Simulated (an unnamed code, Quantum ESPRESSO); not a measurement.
# Quantum ESPRESSO and the unnamed code on the carriers of GeCl2 (invented, CdI2 type)

How far can the band-edge numbers of GeCl2 (invented, CdI2 type) be trusted? Compute them twice, with different programs.

Program: Quantum ESPRESSO 7.5 and the unnamed code. Level of theory: DFT PBEsol, scalar-relativistic, plane waves, GBRV ultrasoft pseudopotentials, in the first sound run; inputs show where later runs differ. Results are calculated unless marked as measured.

## (1) The starting structure

The structure is trigonal, space group P-3m1 (No. 164). The conventional cell has a = 3.851 Å, b = 3.851 Å, c = 6.237 Å, α = 90.00°, β = 90.00°, γ = 120.00°. Nearest to Ge lie 6 Cl at 2.66 Å. Cl has 3 Ge at 2.66 Å nearest. Farther neighbours and most contacts between anions are not listed.

Structure file:

```cif
data_structure
_symmetry_space_group_name_H-M 'P 1'
_symmetry_Int_Tables_number 1
_cell_length_a 3.8514
_cell_length_b 3.8514
_cell_length_c 6.2366
_cell_angle_alpha 90.000
_cell_angle_beta 90.000
_cell_angle_gamma 120.000
_cell_volume 80.11
loop_
_atom_site_label
_atom_site_type_symbol
_atom_site_fract_x
_atom_site_fract_y
_atom_site_fract_z
_atom_site_occupancy
Ge1 Ge 0.00000 0.00000 0.00000 1
Cl2 Cl 0.33333 0.66667 0.23529 1
Cl3 Cl 0.66667 0.33333 0.76471 1
```

## (2) Ground state, Quantum ESPRESSO

The self-consistent density of the unstrained cell, on which its band runs build.

scf.in reads:

```
&CONTROL
  calculation = 'scf'
  prefix      = 'x'
  outdir      = './tmp'
  pseudo_dir  = './pseudo'
  tprnfor     = .true.
  tstress     = .true.
/
&SYSTEM
  ibrav       = 0
  nat         = 3
  ntyp        = 2
  ecutwfc     = 45.0
  ecutrho     = 270.0
  occupations = 'fixed'
  nbnd        = 16
/
&ELECTRONS
  conv_thr         = 1.0d-12
  mixing_beta      = 0.7
  electron_maxstep = 100
/
ATOMIC_SPECIES
 Ge     72.6300  Ge.upf
 Cl     35.4500  Cl.upf
CELL_PARAMETERS angstrom
     3.851353676    0.000000000    0.000000000
    -1.925676838    3.335370122    0.000000000
     0.000000000    0.000000000    6.236632778
ATOMIC_POSITIONS crystal
 Ge     0.000000000   0.000000000   0.000000000
 Cl     0.333333333   0.666666667   0.235286238
 Cl     0.666666667   0.333333333   0.764713762
K_POINTS automatic
 9 9 4 0 0 0
```

Launch:

```bash
$ OMP_NUM_THREADS=1 mpirun -n 4 pw.x -nk 4 -in scf.in > scf.out
```

The program printed:

```text
Program PWSCF v.7.5

     This program is part of the open-source Quantum ESPRESSO suite
     for quantum simulation of materials; please cite
         "P. Giannozzi et al., J. Phys.:Condens. Matter 21 395502 (2009);
         "P. Giannozzi et al., J. Phys.:Condens. Matter 29 465901 (2017);
         "P. Giannozzi et al., J. Chem. Phys. 152 154105 (2020);
     in publications or presentations arising from this work. More details at

     Message from routine setup:
     using ibrav=0 with symmetry is DISCOURAGED, use correct ibrav instead

     G-vector sticks info
     --------------------
     sticks:   dense  smooth     PW     G-vecs:    dense   smooth      PW
     Sum         979     661    199                40411    21951    3657

     Using Slab Decomposition

     bravais-lattice index     =            0
     lattice parameter (alat)  =       7.2780  a.u.
     unit-cell volume          =     540.6351 (a.u.)^3
     number of atoms/cell      =            3
     number of atomic types    =            2
     number of electrons       =        28.00
     number of Kohn-Sham states=           16
     kinetic-energy cutoff     =      45.0000  Ry
     charge density cutoff     =     270.0000  Ry
     scf convergence threshold =      1.0E-12
     mixing beta               =       0.7000
     number of iterations used =            8  plain     mixing
     Exchange-correlation= SLA  PW   PSX  PSC
                           (   1   4  10   8   0   0   0)

     celldm(1)=   7.278004  celldm(2)=   0.000000  celldm(3)=   0.000000
     celldm(4)=   0.000000  celldm(5)=   0.000000  celldm(6)=   0.000000

     crystal axes: (cart. coord. in units of alat)
               a(1) = (   1.000000   0.000000   0.000000 )
               a(2) = (  -0.500000   0.866025   0.000000 )
               a(3) = (   0.000000   0.000000   1.619335 )

     reciprocal axes: (cart. coord. in units 2 pi/alat)
               b(1) = (  1.000000  0.577350 -0.000000 )
               b(2) = (  0.000000  1.154701  0.000000 )
               b(3) = (  0.000000 -0.000000  0.617537 )

     PseudoPot. # 1 for Ge read from file:
     ./pseudo/Ge.upf
     Pseudo is Ultrasoft + core correction, Zval = 14.0
     Using radial grid of  873 points,  6 beta functions with:
                l(1) =   0
                l(2) =   0
                l(3) =   1
                l(4) =   1
                l(5) =   2
                l(6) =   2
     Q(r) pseudized with  8 coefficients,  rinner =    1.400   1.400   1.400
                                                       1.400   1.400

     PseudoPot. # 2 for Cl read from file:
     ./pseudo/Cl.upf
     Pseudo is Ultrasoft + core correction, Zval =  7.0
     Using radial grid of  909 points,  6 beta functions with:
                l(1) =   0
                l(2) =   0
                l(3) =   1
                l(4) =   1
                l(5) =   2
                l(6) =   2
     Q(r) pseudized with  8 coefficients,  rinner =    1.300   1.300   1.300
                                                       1.300   1.300

     atomic species   valence    mass     pseudopotential
     Ge               14.00    72.63000     Ge( 1.00)
     Cl                7.00    35.45000     Cl( 1.00)

     12 Sym. Ops., with inversion, found

   Cartesian axes

     site n.     atom                  positions (alat units)
         1        Ge     tau(   1) = (   0.0000000   0.0000000   0.0000000  )
         2        Cl     tau(   2) = (  -0.0000000   0.5773503   0.3810073  )
         3        Cl     tau(   3) = (   0.5000000   0.2886751   1.2383280  )

     number of k points=    43
                       cart. coord. in units 2pi/alat
        k(    1) = (   0.0000000   0.0000000   0.0000000), wk =   0.0061728
        k(    2) = (   0.0000000   0.0000000   0.1543843), wk =   0.0123457
        k(    3) = (   0.0000000   0.0000000  -0.3087687), wk =   0.0061728
        k(    4) = (   0.0000000   0.1283001   0.0000000), wk =   0.0370370
        k(    5) = (   0.0000000   0.1283001   0.1543843), wk =   0.0370370
        k(    6) = (   0.0000000   0.1283001  -0.3087687), wk =   0.0370370
        k(    7) = (   0.0000000   0.2566001   0.0000000), wk =   0.0370370
        k(    8) = (   0.0000000   0.2566001   0.1543843), wk =   0.0370370
        k(    9) = (   0.0000000   0.2566001  -0.3087687), wk =   0.0370370
        k(   10) = (   0.0000000   0.3849002   0.0000000), wk =   0.0370370
        k(   11) = (   0.0000000   0.3849002   0.1543843), wk =   0.0370370
        k(   12) = (   0.0000000   0.3849002  -0.3087687), wk =   0.0370370
        k(   13) = (   0.0000000   0.5132002   0.0000000), wk =   0.0370370
        k(   14) = (   0.0000000   0.5132002   0.1543843), wk =   0.0370370
        k(   15) = (   0.0000000   0.5132002  -0.3087687), wk =   0.0370370
        k(   16) = (   0.1111111   0.1924501   0.0000000), wk =   0.0370370
[...]
k(   36) = (   0.3333333   0.5773503  -0.3087687), wk =   0.0123457
        k(   37) = (   0.0000000   0.1283001  -0.1543843), wk =   0.0370370
        k(   38) = (   0.0000000   0.2566001  -0.1543843), wk =   0.0370370
        k(   39) = (   0.0000000   0.3849002  -0.1543843), wk =   0.0370370
        k(   40) = (   0.0000000   0.5132002  -0.1543843), wk =   0.0370370
        k(   41) = (  -0.1111111   0.3207501  -0.1543843), wk =   0.0740741
        k(   42) = (  -0.1111111   0.4490502  -0.1543843), wk =   0.0740741
        k(   43) = (  -0.2222222   0.5132002  -0.1543843), wk =   0.0740741

     Dense  grid:    40411 G-vectors     FFT dimensions: (  40,  40,  64)

     Smooth grid:    21951 G-vectors     FFT dimensions: (  32,  32,  54)

     Initial potential from superposition of free atoms

     starting charge      27.9992, renormalised to      28.0000

     negative rho (up, down):  3.053E-02 0.000E+00
     Starting wfcs are   17 randomized atomic wfcs

     per-process dynamical memory:    57.3 Mb

     Self-consistent Calculation

     iteration #  1     ecut=    45.00 Ry     beta= 0.70
     Davidson diagonalization with overlap
     ethr =  1.00E-02,  avg # of iterations =  2.0

     Threshold (ethr) on eigenvalues was too large:
     Diagonalizing with lowered threshold

     Davidson diagonalization with overlap
     ethr =  3.57E-04,  avg # of iterations =  2.0

     negative rho (up, down):  3.115E-02 0.000E+00

     total energy              =    -279.72474285 Ry
     estimated scf accuracy    <       0.08741771 Ry

     iteration #  2     ecut=    45.00 Ry     beta= 0.70
     Davidson diagonalization with overlap
     ethr =  3.12E-04,  avg # of iterations =  3.1

[...]
total energy              =    -279.76359986 Ry
     estimated scf accuracy    <       0.00000001 Ry

     iteration #  9     ecut=    45.00 Ry     beta= 0.70
     Davidson diagonalization with overlap
     ethr =  5.25E-11,  avg # of iterations =  2.0

     negative rho (up, down):  2.997E-02 0.000E+00

     total energy              =    -279.76359986 Ry
     estimated scf accuracy    <          1.8E-09 Ry

     iteration # 10     ecut=    45.00 Ry     beta= 0.70
     Davidson diagonalization with overlap
     ethr =  6.49E-12,  avg # of iterations =  2.8

     negative rho (up, down):  2.997E-02 0.000E+00

     total energy              =    -279.76359986 Ry
     estimated scf accuracy    <          8.8E-12 Ry

     iteration # 11     ecut=    45.00 Ry     beta= 0.70
     Davidson diagonalization with overlap
     ethr =  1.00E-13,  avg # of iterations =  4.5

     negative rho (up, down):  2.997E-02 0.000E+00

     total energy              =    -279.76359986 Ry
     estimated scf accuracy    <          5.6E-12 Ry

     iteration # 12     ecut=    45.00 Ry     beta= 0.70
     Davidson diagonalization with overlap
     ethr =  1.00E-13,  avg # of iterations =  1.0

     negative rho (up, down):  2.997E-02 0.000E+00

     End of self-consistent calculation

          k = 0.0000 0.0000 0.0000 (  2767 PWs)   bands (ev):

   -21.0884 -21.0884 -21.0875 -21.0821 -21.0821 -12.1838 -11.3783  -3.8820
     0.7950   0.7950   0.8369   0.8369   1.1898   1.7660   5.3290   6.7864

          k = 0.0000 0.0000 0.1544 (  2761 PWs)   bands (ev):

   -21.0884 -21.0884 -21.0874 -21.0821 -21.0821 -12.1493 -11.4262  -3.7975
     0.7262   0.7694   0.7694   0.8675   0.8675   2.1994   5.2600   6.7489

          k = 0.0000 0.0000-0.3088 (  2786 PWs)   bands (ev):

   -21.0884 -21.0884 -21.0874 -21.0821 -21.0821 -12.1099 -11.4789  -3.7084
     0.4318   0.7548   0.7548   0.8872   0.8872   2.4632   5.1873   6.7122

          k = 0.0000 0.1283 0.0000 (  2769 PWs)   bands (ev):

   -21.0894 -21.0880 -21.0869 -21.0823 -21.0817 -12.1180 -11.3516  -3.9187
     0.1244   0.5112   0.6056   0.9843   1.1744   2.2567   5.6961   6.5823

          k = 0.0000 0.1283 0.1544 (  2757 PWs)   bands (ev):

   -21.0894 -21.0880 -21.0868 -21.0823 -21.0817 -12.0846 -11.3969  -3.8557
     0.2270   0.5394   0.5483   0.8912   0.9418   2.4314   5.6661   6.6608

          k = 0.0000 0.1283-0.3088 (  2762 PWs)   bands (ev):

   -21.0894 -21.0880 -21.0869 -21.0823 -21.0817 -12.0463 -11.4471  -3.7856
     0.2219   0.5195   0.5431   0.7111   0.9531   2.5869   5.5856   6.7563

          k = 0.0000 0.2566 0.0000 (  2747 PWs)   bands (ev):

   -21.0920 -21.0873 -21.0857 -21.0824 -21.0803 -11.9374 -11.2882  -4.0671
    -0.6621   0.0827   0.1570   1.0120   1.1068   2.6026   6.0083   6.9043

          k = 0.0000 0.2566 0.1544 (  2752 PWs)   bands (ev):

   -21.0920 -21.0873 -21.0857 -21.0824 -21.0803 -11.9078 -11.3257  -4.0562
    -0.4826   0.0994   0.1985   0.8443   0.9535   2.5136   6.2074   7.0600

          k = 0.0000 0.2566-0.3088 (  2738 PWs)   bands (ev):

[...]
k = 0.0000 0.3849 0.0000 (  2760 PWs)   bands (ev):

[...]
k = 0.0000 0.3849 0.1544 (  2759 PWs)   bands (ev):

[...]
k = 0.0000 0.3849-0.3088 (  2748 PWs)   bands (ev):

[...]
k = 0.0000 0.5132 0.0000 (  2746 PWs)   bands (ev):

[...]
k = 0.0000 0.5132 0.1544 (  2756 PWs)   bands (ev):

[...]
k = 0.0000 0.5132-0.3088 (  2754 PWs)   bands (ev):

[...]
k = 0.1111 0.1925 0.0000 (  2755 PWs)   bands (ev):

[...]
k = 0.1111 0.1925 0.1544 (  2754 PWs)   bands (ev):

[...]
k = 0.1111 0.1925-0.3088 (  2746 PWs)   bands (ev):

[...]
k = 0.1111 0.3208 0.0000 (  2757 PWs)   bands (ev):

[...]
k = 0.1111 0.3208 0.1544 (  2755 PWs)   bands (ev):

[...]
k = 0.1111 0.3208-0.3088 (  2748 PWs)   bands (ev):

[...]
k = 0.1111 0.4491 0.0000 (  2756 PWs)   bands (ev):

[...]
k = 0.1111 0.4491 0.1544 (  2756 PWs)   bands (ev):

[...]
k = 0.1111 0.4491-0.3088 (  2762 PWs)   bands (ev):

[...]
k = 0.1111 0.5774 0.0000 (  2762 PWs)   bands (ev):

[...]
k = 0.1111 0.5774 0.1544 (  2755 PWs)   bands (ev):

[...]
k = 0.1111 0.5774-0.3088 (  2770 PWs)   bands (ev):

[...]
k = 0.2222 0.3849 0.0000 (  2762 PWs)   bands (ev):

[...]
k = 0.2222 0.3849 0.1544 (  2755 PWs)   bands (ev):

[...]
k = 0.2222 0.3849-0.3088 (  2758 PWs)   bands (ev):

[...]
k = 0.2222 0.5132 0.0000 (  2760 PWs)   bands (ev):

[...]
k = 0.2222 0.5132 0.1544 (  2761 PWs)   bands (ev):

[...]
k = 0.2222 0.5132-0.3088 (  2752 PWs)   bands (ev):

[...]
k = 0.3333 0.5774 0.0000 (  2778 PWs)   bands (ev):

[...]
k = 0.3333 0.5774 0.1544 (  2754 PWs)   bands (ev):

[...]
k = 0.3333 0.5774-0.3088 (  2754 PWs)   bands (ev):

[...]
k = 0.0000 0.1283-0.1544 (  2757 PWs)   bands (ev):

[...]
k = 0.0000 0.2566-0.1544 (  2752 PWs)   bands (ev):

[...]
k = 0.0000 0.3849-0.1544 (  2759 PWs)   bands (ev):

[...]
k = 0.0000 0.5132-0.1544 (  2756 PWs)   bands (ev):

   -21.0971 -21.0871 -21.0856 -21.0805 -21.0765 -11.4709 -11.2522  -4.5797
    -1.6065  -0.2770  -0.1373   0.8709   0.8920   2.2213   6.2385   7.5305

          k =-0.1111 0.3208-0.1544 (  2755 PWs)   bands (ev):

   -21.0934 -21.0877 -21.0849 -21.0824 -21.0789 -11.7554 -11.2784  -4.2133
    -1.0288  -0.3334   0.1650   0.7560   1.0294   2.6802   6.3019   7.0927

          k =-0.1111 0.4491-0.1544 (  2756 PWs)   bands (ev):

   -21.0957 -21.0878 -21.0849 -21.0812 -21.0774 -11.5315 -11.2422  -4.4891
    -1.4604  -0.4578  -0.1549   0.7261   0.9731   2.5134   6.4257   7.4549

          k =-0.2222 0.5132-0.1544 (  2761 PWs)   bands (ev):

   -21.0945 -21.0897 -21.0834 -21.0810 -21.0781 -11.3874 -11.2410  -4.6094
    -1.3732  -0.9347  -0.4176   0.6225   0.9067   2.6602   6.9881   7.4538

     highest occupied, lowest unoccupied level (ev):     2.8450    5.1873

!    total energy              =    -279.76359986 Ry
     estimated scf accuracy    <          6.0E-13 Ry

     The total energy is the sum of the following terms:
     one-electron contribution =    -196.82023405 Ry
     hartree contribution      =     115.01949519 Ry
     xc contribution           =     -76.16451878 Ry
     ewald contribution        =    -121.79834222 Ry

     convergence has been achieved in  12 iterations

     negative rho (up, down):  2.997E-02 0.000E+00

     Forces acting on atoms (cartesian axes, Ry/au):

     atom    1 type  1   force =     0.00000000    0.00000000    0.00000000
     atom    2 type  2   force =     0.00000000    0.00000000    0.00001732
     atom    3 type  2   force =     0.00000000    0.00000000   -0.00001732

     Total force =     0.000024     Total SCF correction =     0.000002

     Computing stress (Cartesian axis) and pressure

     negative rho (up, down):  2.997E-02 0.000E+00
          total   stress  (Ry/bohr**3)                   (kbar)     P=       -0.41
  -0.00000298  -0.00000000   0.00000000           -0.44       -0.00        0.00
  -0.00000000  -0.00000298   0.00000000           -0.00       -0.44        0.00
   0.00000000   0.00000000  -0.00000247            0.00        0.00       -0.36

     Writing all to output data dir ./tmp/x.save/ :
     XML data file, charge density, pseudopotentials, collected wavefunctions

   JOB DONE.
```

Run time: 10 s. Hardware: 4 MPI ranks of Arm Neoverse V2, shared host; peak memory 0.1 GiB.

This step gave:

```yaml
free_energy: -3806.3777 eV
energy_per_atom: -1268.7926 eV
volume_per_atom: 26.70 Å³
pressure: -0.04133 GPa
gap_on_the_ground_state_mesh: 2.342 eV
```

At this level the gap is 2.34 eV on the k-mesh of the self-consistent run, which can miss the band edges.

[end of part 1 of 5]

[Launcher and loader lines and one remark on files are left out of these logs.]

[Logs are printed without paths, hosts, clocks, repeated set-up lines and the standing remarks that a program may print on its own settings, such as how far it seeks lower states.]

[Hosts, paths, dates, database ids (printed as entryN), source tags and the programs' standing remarks are cut or masked in the printed files.]
